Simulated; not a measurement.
# SrZrO3 (model cell, started as cubic perovskite with Zr in the octahedra): following an unstable mode

Aim: this structure of SrZrO3 (model cell, started as cubic perovskite with Zr in the octahedra) is to be tested for unstable modes, and one is followed downhill.

Main program and level: unnamed code; DFT LDA, scalar-relativistic, plane waves, PAW; PAW set soft_1.

The structure was built from a prototype and need not be the compound's stable phase.

### 1. Starting point

Symmetry: Pm-3m, No. 221, cubic system. Conventional cell: a = 4.096 Å, b = 4.096 Å, c = 4.096 Å, α = 90.00°, β = 90.00°, γ = 90.00°. Nearest to Sr lie 12 O at 2.90 Å. Nearest to Zr lie 6 O at 2.05 Å. Nearest to O lie 2 Zr at 2.05 Å and 4 Sr at 2.90 Å. Farther neighbours and most contacts between anions are not listed.

### 2. The dispersion

The cell comes from relaxations at this level that are not shown. Stability and thermal properties need the whole zone. Linear response on a 4×4×4 q mesh gives force constants as far as a supercell of that size would, and the tensors from the zone-centre run are typed in so that the long-range dipole term is interpolated apart.

The input, input.yaml:

```yaml
crystal:
  lattice:
    - [4.0956561794, 0.0, 0.0]
    - [0.0, 4.0956561794, 0.0]
    - [0.0, 0.0, 4.0956561794]
  atoms:
    - { symbol: Sr, position: [0.0, 0.0, 0.0] }
    - { symbol: Zr, position: [0.5, 0.5, 0.5] }
    - { symbol: O, position: [0.5, 0.5, 0.0] }
    - { symbol: O, position: [0.5, 0.0, 0.5] }
    - { symbol: O, position: [0.0, 0.5, 0.5] }
kpoints:
  mp_grid: { grid: [8, 8, 8] }
hamiltonian:
  xc: lda
  pseudopotentials: { kind: paw, paw: { folder: soft_1 }, xc_functional: pbe }
scf:
  occupations: { method: fixed }
output:
  eigenvalues: true
phonons:
  method: dfpt
  qmesh: [4, 4, 4]
  temperatures: { t_max: 1000, t_step: 50 }
  qpath:
    path:
      - [[0.0, 0.0, 0.0], [0.0, 0.5, 0.0], [0.5, 0.5, 0.0], [0.0, 0.0, 0.0], [0.5, 0.5, 0.5], [0.0, 0.5, 0.0]]
      - [[0.5, 0.5, 0.5], [0.5, 0.5, 0.0]]
    npoints: 10
  non_analytic_term:
    high_frequency_dielectric_tensor: [[4.6136, 0.0, 0.0], [0.0, 4.6136, 0.0], [0.0, 0.0, 4.6136]]
    born_effective_charges:
      - { species: Sr, tensor: [[2.5732, 0.0, 0.0], [0.0, 2.5732, 0.0], [0.0, 0.0, 2.5732]] }
      - { species: Zr, tensor: [[5.9955, 0.0, 0.0], [0.0, 5.9955, 0.0], [0.0, 0.0, 5.9955]] }
      - { species: O, tensor: [[-1.8704, 0.0, 0.0], [0.0, -1.8704, 0.0], [0.0, 0.0, -4.8279]] }
      - { species: O, tensor: [[-1.8704, 0.0, 0.0], [0.0, -4.8279, 0.0], [0.0, 0.0, -1.8704]] }
      - { species: O, tensor: [[-4.8279, 0.0, 0.0], [0.0, -1.8704, 0.0], [0.0, 0.0, -1.8704]] }
    source: "zone-centre run at this cell"
```

On the command line:

```bash
dft run input.yaml --threads 4 --pin off --max-ram 16384MiB --backend cpu --events-out ev --progress --plain --runs-dir out
```

Numbers of over 12 decimals in the logs are rounded to 6 here.

Log:

```text
Engine: dft, x86_64-unknown-linux-gnu
Pseudopotentials: kind: paw
Pseudopotential: Sr, paw, valence charge 10, recommended cutoff 420 eV (normal), soft_1/Sr.paw
Pseudopotential: Zr, paw, valence charge 12, recommended cutoff 420 eV (normal), soft_1/Zr.paw
Pseudopotential: O, paw, valence charge 6, recommended cutoff 420 eV (normal), soft_1/O.paw
Functional definition: SPW92
  exchange = slater_x
  correlation = pw_c
Crystal: 5 atoms, lattice volume = 68.702 Å³
Basis set: ecut = 420 eV, 1357 PW (Γ), exchange–correlation on 60×60×60 points (8 copies of the dense FFT grid, shifted against one another)
Bands: 25, of which v1, the nominal top of the filled ones, is band 20 counted from 1 (19 counted from 0)
Symmetry: 48 space group operations
k-points: 35 of 512
Non-local potential: Sr, projectors of the file, l = 0: 3, l = 1: 2, l = 2: 2
Non-local potential: Zr, projectors of the file, l = 0: 3, l = 1: 2, l = 2: 2, l = 3: 1
Non-local potential: O, projectors of the file, l = 0: 2, l = 1: 2, l = 2: 1
PAW form: soft (Blöchl's): semilocal exchange-correlation on the pseudo side does not see the compensation charge
PAW frozen core: Sr, regenerated for the run's functional, and the local potential with it (the file was generated under x = pbe(κ = 0.804, μ = 0.219515), c = pbe(β = 0.066725))
PAW frozen core: Zr, regenerated for the run's functional, and the local potential with it (the file was generated under x = pbe(κ = 0.804, μ = 0.219515), c = pbe(β = 0.066725))
PAW frozen core: O, regenerated for the run's functional, and the local potential with it (the file was generated under x = pbe(κ = 0.804, μ = 0.219515), c = pbe(β = 0.066725))
PAW one-centre angular grid: Sr, 110 points (default); XC on 64 Gauss nodes
PAW one-centre angular grid: Zr, 590 points (default); XC on 64 Gauss nodes
PAW one-centre angular grid: O, 110 points (default); XC on 64 Gauss nodes
Initial density: superposition of atomic densities (chi_scale 0.1, normalization cell, long waves kept (reshape's long-wave potential 0.00 eV rms))
Initial wavefunctions: pseudopotential atomic-orbital guess
Functional: x = slater, c = lda
SCF iter   1: F=—  HF=-9197.177080 eV  |F-HF|=—  |Δ(HF+E_count)|=         —  Δρ=5.65e-2  dr2=1.50e0  ethr=3.10e-3  ⟨swp⟩=5.5  Hψ=4085  notcnv=0  defer=76
preconditioner: auto → Resta (q_TF=auto, 2.493 Å⁻¹)  ε∞=3.7  [insulator: Δε(μ)=2.746 eV  Ē_g=16.310 eV  n_scr=18 (ndim 8)  ℏωp=26.9 eV  f_vac=0.000  ε∞_Penn≈3.7]
SCF iter   2: F=—  HF=-9196.918664 eV  |F-HF|=—  |Δ(HF+E_count)|=   2.58e-1  Δρ=2.56e-2  dr2=4.00e-1  ethr=3.10e-3  ⟨swp⟩=2.9  Hψ=1827  notcnv=0  defer=76
SCF iter   3: F=—  HF=-9196.871099 eV  |F-HF|=—  |Δ(HF+E_count)|=   4.76e-2  Δρ=1.40e-2  dr2=8.63e-2  ethr=9.99e-4  ⟨swp⟩=2.3  Hψ=1480  notcnv=0  defer=90
SCF iter   4: F=—  HF=-9196.856936 eV  |F-HF|=—  |Δ(HF+E_count)|=   1.42e-2  Δρ=2.84e-3  dr2=3.36e-3  ethr=2.16e-4  ⟨swp⟩=2.5  Hψ=1506  notcnv=0  defer=92
SCF iter   5: F=—  HF=-9196.857585 eV  |F-HF|=—  |Δ(HF+E_count)|=   6.49e-4  Δρ=2.73e-4  dr2=3.98e-5  ethr=8.39e-6  ⟨swp⟩=2.0  Hψ=1591  notcnv=0  defer=97
SCF iter   6: F=—  HF=-9196.857603 eV  |F-HF|=—  |Δ(HF+E_count)|=   1.80e-5  Δρ=7.36e-5  dr2=3.73e-6  ethr=9.96e-8  ⟨swp⟩=2.1  Hψ=1446  notcnv=0  defer=89
SCF iter   7: F=—  HF=-9196.857612 eV  |F-HF|=—  |Δ(HF+E_count)|=   8.26e-6  Δρ=1.40e-5  dr2=1.70e-7  ethr=9.32e-9  ⟨swp⟩=2.1  Hψ=1148  notcnv=0  defer=83
SCF iter   8: F=—  HF=-9196.857612 eV  |F-HF|=—  |Δ(HF+E_count)|=   8.15e-9  Δρ=2.43e-6  dr2=3.95e-9  ethr=4.25e-10  ⟨swp⟩=2.2  Hψ=1275  notcnv=0  defer=83
SCF iter   9: F=—  HF=-9196.857612 eV  |F-HF|=—  |Δ(HF+E_count)|=  1.86e-10  Δρ=3.80e-7  dr2=5.63e-11  ethr=9.88e-12  ⟨swp⟩=2.1  Hψ=1489  notcnv=0  defer=83
SCF iter  10: F=-9196.857612 eV  HF=-9196.857612 eV  |F-HF|=3.64e-12  |Δ(HF+E_count)|=  1.82e-11  Δρ=3.92e-8  dr2=8.64e-13  ethr=1.00e-12  ⟨swp⟩=15.2  Hψ=6272  notcnv=0
SCF 1 converged in 10 iterations: F = -9196.857612 eV  dr2 = 8.64e-13
  greatest PAW one-centre occupation: 0.995 electrons in one spin orbital (limit 2), on the Zr atom at site 1 (counted from 0), in its partial waves of l = 0
NSCF: frozen V_eff on 35 k-points
NSCF: frozen V_eff on 125 k-points
DFPT response loops at q = (0, 0, 0) (fractional): preconditioner auto → none (the input reference at scf.mixing.eps_inf says where Resta's filter doesn't serve); β = 0.50; Broyden in place of MSR1
NSCF: frozen V_eff on 400 k-points
DFPT response loops at q = (0, 0, 0.25) (fractional): preconditioner auto → Resta (q_TF=auto, 2.493 Å⁻¹)  ε∞=4.2 (no band partly filled); β = 1.00, the filter's whole step (`scf.mixing.beta` (0.50) is not read by the response loops at its default; to damp them type it under 1.00, their step now; it binds the ground state too); Broyden in place of MSR1
NSCF: frozen V_eff on 250 k-points
DFPT response loops at q = (0, 0, -0.5) (fractional): mixed as the last ones told, above
NSCF: frozen V_eff on 640 k-points
DFPT response loops at q = (0, 0.25, 0.25) (fractional): mixed as the last ones told, above
NSCF: frozen V_eff on 400 k-points
DFPT response loops at q = (0, 0.25, -0.5) (fractional): mixed as the last ones told, above
NSCF: frozen V_eff on 250 k-points
DFPT response loops at q = (0, -0.5, -0.5) (fractional): mixed as the last ones told, above
NSCF: frozen V_eff on 1024 k-points
DFPT response loops at q = (0.25, 0.25, 0.25) (fractional): preconditioner auto → none (the input reference at scf.mixing.eps_inf says where Resta's filter doesn't serve); β = 0.50; Broyden in place of MSR1
NSCF: frozen V_eff on 640 k-points
DFPT response loops at q = (0.25, 0.25, -0.5) (fractional): preconditioner auto → Resta (q_TF=auto, 2.493 Å⁻¹)  ε∞=4.2 (no band partly filled); β = 1.00, the filter's whole step (`scf.mixing.beta` (0.50) is not read by the response loops at its default; to damp them type it under 1.00, their step now; it binds the ground state too); Broyden in place of MSR1
NSCF: frozen V_eff on 400 k-points
DFPT response loops at q = (0.25, -0.5, -0.5) (fractional): mixed as the last ones told, above
NSCF: frozen V_eff on 250 k-points
DFPT response loops at q = (-0.5, -0.5, -0.5) (fractional): preconditioner auto → none (the input reference at scf.mixing.eps_inf says where Resta's filter doesn't serve); β = 0.50; Broyden in place of MSR1
SCF converged after 10 iterations
Free energy (F): -9196.857612 eV
Harris-Foulkes:  -9196.857612 eV  (|F-HF|=3.64e-12)
Internal energy: -9196.857612 eV  (E = F + TS)
E sigma→0 (E₀):  -9196.857612 eV
Fermi energy:    9.115128 eV
--- Per-component energies (eV) ---
  E_band       = -163.403113
  E_kinetic    = 1057.759765
  E_local      = -2245.298512  (includes V_loc(G=0)·N_el)
  E_nonlocal   = 476.047066
  E_hartree    = 718.547603
  E_xc         = -541.985068
  E_vxc        = -614.340686  (∫ρ·V_xc dr)
  E_paw        = -5906.176364  (= ΣΔE_a)
  E_vpaw       = -274.668264  (= ΣTr[D̂ρ^β])
  E_aug_tail   = 0.002331  (compensation charges beyond the density's cutoff)
  E_ewald      = -2756.709732
  E_core_change = 0.955299  (= ΣΔE_core)
  E_smearing   = -0.000000  (= −TS)
  E_closure    = 0.000000  (closes the sum)
  Σ components = -9196.857612   (vs F -9196.857612, Δ=0.00e0)
--- Band table (eV; the first three rows and the last of 35) ---
  k-point 0: bands = [... 16 lower, 8.0471, 8.8935, 8.8935, 8.8935, 12.4444, 12.4444, 12.4444, 13.7462, ... 1 higher]
  k-point 1: bands = [... 16 lower, 7.9294, 8.3630, 8.8547, 8.8547, 12.5036, 12.8305, 12.8305, 14.0813, ... 1 higher]
  k-point 2: bands = [... 16 lower, 7.5511, 7.6705, 8.8007, 8.8007, 12.6594, 13.7390, 13.7390, 14.6915, ... 1 higher]
  k-point 34: bands = [... 16 lower, 5.5662, 9.1151, 9.1151, 9.1151, 15.2975, 15.2975, 15.2975, 16.6864, ... 1 higher]
--- Phonons (Γ-DFPT): 4 representative perturbations + reference (Σ response iterations 12) ---
  ASR residual: 5.887e-5 → 0.000e0 eV/Å²; symmetrization residual: 1.669e-6 eV/Å²
  ASR residual per site (eV/Å²): 5.89e-5 2.29e-5 9.25e-6 9.25e-6 9.25e-6
  Γ frequencies (cm⁻¹): -95.58 -95.58 -95.58 0.00 0.00 0.00 54.28 54.28 54.28 192.11 192.11 192.11 593.34 593.34 593.34
--- Phonons (arbitrary-q DFPT): 10 irreducible q on the 4×4×4 mesh ---
  q = [0.0000, 0.0000, 0.0000] (star 1, of the zone-centre solve; hermiticity 1.83e-7, symmetrization 8.20e-14): -95.58 -95.58 -95.58 -0.00 -0.00 0.00 54.28 54.28 54.28 192.11 192.11 192.11 593.34 593.34 593.34
  q = [0.0000, 0.0000, 0.2500] (star 6, 9 solved perturbations in 1560 linear systems a pass and spin channel, the states on 200 of 512 k-point pairs; hermiticity 1.54e-7, symmetrization 6.78e-14): -64.30 -64.30 38.07 38.07 102.81 115.30 137.30 137.30 176.99 196.32 196.32 373.67 590.08 590.08 797.67
  q = [0.0000, 0.0000, -0.5000] (star 3, 9 solved perturbations in 975 linear systems a pass and spin channel, the states on 125 of 512 k-point pairs; hermiticity 1.55e-7, symmetrization 3.34e-14): 26.72 26.72 38.48 38.48 131.72 140.91 159.03 159.03 214.84 222.77 222.77 410.76 586.52 586.52 805.10
  q = [0.0000, 0.2500, 0.2500] (star 12, 9 solved perturbations in 2460 linear systems a pass and spin channel, the states on 320 of 512 k-point pairs; hermiticity 1.27e-7, symmetrization 7.90e-15): -104.72 -60.57 -18.86 68.79 108.37 137.99 160.70 166.25 197.46 244.67 286.05 374.84 586.90 623.86 818.51
  q = [0.0000, 0.2500, -0.5000] (star 12, 15 solved perturbations on 200 of 512 k-point pairs; hermiticity 1.38e-7, symmetrization 2.24e-14): -122.84 -31.76 -22.43 46.31 121.59 149.88 182.68 184.27 222.45 290.62 310.14 399.41 583.43 629.06 829.48
  q = [0.0000, -0.5000, -0.5000] (star 3, 9 solved perturbations in 975 linear systems a pass and spin channel, the states on 125 of 512 k-point pairs; hermiticity 9.09e-8, symmetrization 1.57e-14): -182.87 -65.96 -65.96 59.68 136.69 179.82 179.82 222.18 222.18 361.70 361.70 373.75 580.07 642.87 847.32
  q = [0.2500, 0.2500, 0.2500] (star 8, 4 solved perturbations in 1376 linear systems a pass and spin channel, the states on 512 of 512 k-point pairs; hermiticity 1.36e-7, symmetrization 5.84e-14): -118.02 -89.47 -89.47 49.01 49.01 74.02 229.97 237.53 237.53 294.58 294.58 372.02 619.52 619.52 837.26
  q = [0.2500, 0.2500, -0.5000] (star 12, 9 solved perturbations in 2460 linear systems a pass and spin channel, the states on 320 of 512 k-point pairs; hermiticity 1.28e-7, symmetrization 4.56e-14): -140.72 -105.90 -90.03 42.47 43.28 75.39 231.75 249.43 298.73 312.01 314.64 388.22 615.13 629.30 848.85
  q = [0.2500, -0.5000, -0.5000] (star 6, 9 solved perturbations in 1560 linear systems a pass and spin channel, the states on 200 of 512 k-point pairs; hermiticity 1.34e-7, symmetrization 1.50e-14): -188.74 -128.02 -128.02 54.90 54.90 59.07 247.14 297.18 297.18 356.89 356.89 363.31 616.43 637.58 863.31
  q = [-0.5000, -0.5000, -0.5000] (star 1, 4 solved perturbations in 350 linear systems a pass and spin channel, the states on 125 of 512 k-point pairs; hermiticity 2.43e-9, symmetrization 9.85e-14): -194.57 -194.57 -194.57 54.37 54.37 54.37 325.96 325.96 325.96 352.47 352.47 352.47 632.18 632.18 876.05
  sum rule: each row above includes the acoustic sum rule's correction from the zone centre's row sums; it moved no ω² by more than (0.43 cm⁻¹)²
  mesh force constants: q→R imaginary residual 1.29e-18; ASR residual 5.887e-5 → 0.000e0 eV/Å²; symmetrization residual 1.776e-14 eV/Å²
  interpolated dispersion: 63 rows × 15 modes
  density of states and harmonic sums: on the 16×16×16 q-mesh, interpolated from the force constants of a 4×4×4 supercell (with the dipole–dipole term of supplied tensors)
  largest difference from the sums on the solved wave vectors: F 4.87e-2 eV, S 6.63e-5 and C_V 1.78e-5 eV/K
  zero-point energy: 0.242331 eV/cell   skipped modes (ω ≤ 0): 425, of them read as no rigid motion or as one in doubt: 422 (2.608e0 modes/cell left out, lowest -194.57 cm⁻¹)   left out of the sums: 1.74e-1 of the cell's modes: C_V's classical limit lies that fraction below 3 k_B per atom; for a crystal, a wire or a layer, F and S can be off by more, and a phonons.interpolated_qmesh denser along its periods is the remedy for the sampling
```

Wall time 4.6 min (4 threads of Intel Xeon 6975P-C (Granite Rapids), shared host); peak memory 2.2 GiB.

Numbers from this step:

```yaml
gap_on_the_k_mesh: 3.329 eV
volume_per_atom: 13.74 Å³
sum_rule_residual_before_enforcement: 5.89e-5 eV/Å²
lowest_frequency_on_the_path: -194.6 cm⁻¹
point_group: m-3m
highest_frequency_on_the_path_or_at_a_solved_wavevector: 876.0 cm⁻¹
highest_optical_mode_at_the_zone_centre_no_lo_to_term: 593.3 cm⁻¹
lowest_optical_zone_centre_mode: -95.58 cm⁻¹
lowest_mode_on_the_q_mesh_acoustic_modes_at_gamma_apart: -194.6 cm⁻¹
```

Frequencies (cm⁻¹) solved at each irreducible wavevector; negative means imaginary. Frequencies by wavevector, by row:

| q in reciprocal lattice units | star | mode 1 | mode 2 | mode 3 | mode 4 | mode 13 | mode 14 | mode 15 |
| --- | --- | --- | --- | --- | --- | --- | --- | --- |
| 0 0 0 | 1 | -95.6 | -95.6 | -95.6 | 0 | 593.3 | 593.3 | 593.3 |
| 0 0 0.25 | 6 | -64.3 | -64.3 | 38.1 | 38.1 | 590.1 | 590.1 | 797.7 |
| 0 0 -0.5 | 3 | 26.7 | 26.7 | 38.5 | 38.5 | 586.5 | 586.5 | 805.1 |
| 0 0.25 0.25 | 12 | -104.7 | -60.6 | -18.9 | 68.8 | 586.9 | 623.9 | 818.5 |
| 0 0.25 -0.5 | 12 | -122.8 | -31.8 | -22.4 | 46.3 | 583.4 | 629.1 | 829.5 |
| 0 -0.5 -0.5 | 3 | -182.9 | -66 | -66 | 59.7 | 580.1 | 642.9 | 847.3 |
| 0.25 0.25 0.25 | 8 | -118 | -89.5 | -89.5 | 49 | 619.5 | 619.5 | 837.3 |
| 0.25 0.25 -0.5 | 12 | -140.7 | -105.9 | -90 | 42.5 | 615.1 | 629.3 | 848.9 |
| 0.25 -0.5 -0.5 | 6 | -188.7 | -128 | -128 | 54.9 | 616.4 | 637.6 | 863.3 |
| -0.5 -0.5 -0.5 | 1 | -194.6 | -194.6 | -194.6 | 54.4 | 632.2 | 632.2 | 876 |

Interpolated from a 4×4×4 q mesh, with the LO-TO term (at Γ the limit along the path; where Γ stands inside the path, tables give the limit on arrival). Phonon branches along the path, in cm⁻¹:

| point | branch 1 | branch 2 | branch 3 | branch 4 | branch 12 | branch 13 | branch 14 | branch 15 |
| --- | --- | --- | --- | --- | --- | --- | --- | --- |
| Γ | -96 | -96 | 0 | 0 | 340 | 593 | 593 | 785 |
| halfway | -64 | -64 | 38 | 38 | 374 | 590 | 590 | 798 |
| X | 27 | 27 | 38 | 38 | 411 | 586 | 586 | 805 |
| halfway | -123 | -32 | -22 | 46 | 399 | 583 | 629 | 830 |
| M | -183 | -66 | -66 | 60 | 374 | 580 | 643 | 847 |
| halfway | -105 | -61 | -19 | 69 | 375 | 587 | 624 | 818 |
| Γ | -96 | -96 | 0 | 0 | 340 | 593 | 593 | 785 |
| halfway | -118 | -90 | -90 | 49 | 372 | 620 | 620 | 837 |
| R | -195 | -195 | -195 | 54 | 352 | 632 | 632 | 876 |
| halfway | -141 | -106 | -90 | 42 | 388 | 615 | 629 | 849 |
| X | 27 | 27 | 38 | 38 | 411 | 586 | 586 | 805 |
| jump to R | -195 | -195 | -195 | 54 | 352 | 632 | 632 | 876 |
| halfway | -189 | -128 | -128 | 55 | 363 | 616 | 638 | 863 |
| M | -183 | -66 | -66 | 60 | 374 | 580 | 643 | 847 |

Symmetry leaves 10 wavevectors to solve. The lowest mode among them, the acoustic zeros apart, lies at q = (-0.5, -0.5, -0.5) and is imaginary, 194.6i cm⁻¹, so the energy falls along it.

### 3. The mode frozen in, largest atomic shift 0 Å

The mode followed lies at q = (-0.5, -0.5, -0.5) with frequency 194.6i cm⁻¹ and is 3-fold degenerate, the softest among the wavevectors solved. At small amplitude the distorted cell has space group no. 74 by a symmetry search on the positions. The undistorted cell that holds it gives the zero of energy on the same k mesh.

System of this step: SrZrO3 (model cell, started as cubic perovskite with Zr in the octahedra). Symmetry: Pm-3m, No. 221, cubic system. Conventional cell: a = 4.096 Å, b = 4.096 Å, c = 4.096 Å, α = 90.00°, β = 90.00°, γ = 90.00°. Sr has 12 O at 2.90 Å nearest. Zr has 6 O at 2.05 Å nearest. Nearest to O lie 2 Zr at 2.05 Å and 4 Sr at 2.90 Å. Farther neighbours and most contacts between anions are not listed.

The input, input.yaml:

```yaml
crystal:
  lattice:
    - [4.0956561794, 4.0956561794, 0.0]
    - [4.0956561794, 0.0, 4.0956561794]
    - [4.0956561794, 0.0, -4.0956561794]
  atoms:
    - { symbol: Sr, position: [0.0, 0.0, 0.0] }
    - { symbol: Sr, position: [0.0, 0.5, 0.5] }
    - { symbol: Zr, position: [0.5, 0.25, 0.75] }
    - { symbol: Zr, position: [0.5, 0.75, 0.25] }
    - { symbol: O, position: [0.5, 0.0, 0.0] }
    - { symbol: O, position: [0.5, 0.5, 0.5] }
    - { symbol: O, position: [0.0, 0.5, 0.0] }
    - { symbol: O, position: [0.0, 0.0, 0.5] }
    - { symbol: O, position: [0.5, 0.0, 0.5] }
    - { symbol: O, position: [0.5, 0.5, 0.0] }
kpoints:
  mp_grid: { grid: [6, 6, 6] }
hamiltonian:
  xc: lda
  pseudopotentials: { kind: paw, paw: { folder: soft_1 }, xc_functional: pbe }
scf:
  occupations: { method: gaussian, width: 0.02 }
output:
  forces: true
  stress: true
  eigenvalues: true
```

Log:

```text
[...]
Crystal: 10 atoms, lattice volume = 137.404 Å³
Basis set: ecut = 420 eV, 2733 PW (Γ)
Bands: 50, of which v1, the nominal top of the filled ones, is band 40 counted from 1 (39 counted from 0)
Symmetry: 96 space group operations
[...]
k-points: 16 of 216
[...]
k-point 0: bands = [... 36 lower, 8.8934, 9.1151, 9.1151, 9.1151, 12.4444, 12.4444, 12.4444, 13.7462, ... 5 higher]
  k-point 1: bands = [... 36 lower, 8.6374, 8.9415, 8.9415, 9.0351, 12.7759, 12.8070, 12.8070, 14.1891, ... 5 higher]
  k-point 2: bands = [... 36 lower, 8.2917, 8.5682, 8.5682, 8.8235, 13.5376, 13.5376, 13.6301, 15.0579, ... 5 higher]
  k-point 15: bands = [... 36 lower, 8.1456, 8.5280, 8.6494, 8.8343, 13.5091, 14.6359, 15.1292, 15.1858, ... 5 higher]
[key lines of the parts left out:]
SCF converged after 8 iterations
Free energy (F): -18393.715314 eV
Fermi energy:    10.779764 eV
P = ⅓ Tr σ = -0.0029 GPa (-0.029 kbar)
```

It took 1.1 s on 4 threads; peak memory 0.54 GiB.

This step gave:

```
pressure                         : -0.002924 GPa
energy from the undistorted cell : 0 meV/atom
```

At this level the gap is 3.33 eV on the k-mesh of the self-consistent run, which can miss the band edges.

[end of part 1 of 3]

[Logs are printed without paths, hosts, clocks, repeated set-up lines and the standing remarks that a program may print on its own settings, such as how far it seeks lower states.]

[Hosts, paths, dates, database ids (printed as entryN), source tags and the programs' standing remarks are cut or masked in the printed files.]
